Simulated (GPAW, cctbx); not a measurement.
## Sr3SbN: what bonding does to one electron reflection, worked out

Sr3SbN, Pm-3m (no. 221), a = 5.2160 Å, b = 5.2160 Å, c = 5.2160 Å, α = 90.00°, β = 90.00°, γ = 90.00°.

| atom | mult. | x | y | z |
| --- | --- | --- | --- | --- |
| Sb1 | 1 | 0 | 0 | 0 |
| Sr1 | 3 | 0 | 1/2 | 1/2 |
| N1 | 1 | 1/2 | 1/2 | 1/2 |

The structure was built from the perovskite structure type, with a starting volume within about 10 % of a database entry's, and then relaxed; it need not be the stable form.

A DFT run (GPAW, PBE, 550 eV, 5×5×5 k-points, Fermi–Dirac width 0.1 eV) gives the static X-ray structure factor of 011 as 18.441 e for the conventional cell; superposed free atoms give 17.752 e. **Problem.** Find the Fourier component V of the crystal potential and the two-beam extinction distance at 200 kV in both cases.

### 1. Geometry

The cell volume is Ω = 141.91 Å³ and d(011) = 3.6883 Å, so g = 1/d = 0.2711 Å⁻¹.

### 2. The nuclei

Electrons feel nuclei as well as electrons, so the nuclear charges are summed with the same phases.

Phase sums Σ exp(2πi h·x), turned so that the total is real and positive: Sb +1.000, Sr -1.000, N +1.000. Then F_Z = 51 × (+1.000) + 38 × (-1.000) + 7 × (+1.000) = 20.00 e. The electron term has the same sign for this reflection.

### 3. Mott–Bethe

Poisson's equation, term by term, gives V = (e/4πε₀)(F_Z − F)/(πΩg²), with e/4πε₀ = 14.3996 V Å.

The prefactor is 14.3996 × 3.6883²/(π × 141.91) = 0.43937 V per electron. Free atoms: (20.00 − 17.752) × 0.43937 = 0.988 V. Crystal: (20.00 − 18.441) × 0.43937 = 0.685 V. F changes by +3.88 % and V by -30.6 %: the same 0.69 e is measured against F_Z − F = 2.2 e in place of F = 17.8 e.

### 4. Extinction distance

In the two-beam case ξ = 1/(λU) with U = 2γm₀eV/h², that is ξ = 150.41 V Å²/(γλV).

At 200 kV, λ = 0.02508 Å and γ = 1.3914. Free atoms: ξ = 4364 Å. Crystal: ξ = 6293 Å. The thickness fringes go as sin²(πt/ξ), so the two patterns slip by a quarter of a period when t|1/ξ₁ − 1/ξ₀| = 1/4, at t ≈ 356 nm. Thermal motion, absorption and many-beam coupling, left out here, change a real pattern.

### 5. Answer

V(011) is 0.68 V against 0.99 V, and ξ is 6293 against 4364 Å. Limits: static atoms, two beams.

Measured cost of the runs behind these results (Sr3SbN), on shared hosts:

| program | run | level | atoms | k-mesh | cutoff | hardware | wall time |
| --- | --- | --- | --- | --- | --- | --- | --- |
| GPAW | relaxation | PBE | 5 | 4×4×4 | 900 eV | 4 MPI ranks of AMD EPYC 9R14 (Zen 4) | 36 s |
| GPAW | SCF and density | PBE | 5 | 5×5×5 | 550 eV | 4 MPI ranks of AMD EPYC 9R14 (Zen 4) | 9 s |
| cctbx | structure factors | – | – | – | – | 1 thread of AMD EPYC 9R14 (Zen 4) | 0.23 s |

Each time is that of one step. Some steps read the files of earlier runs, which need not all be listed here.
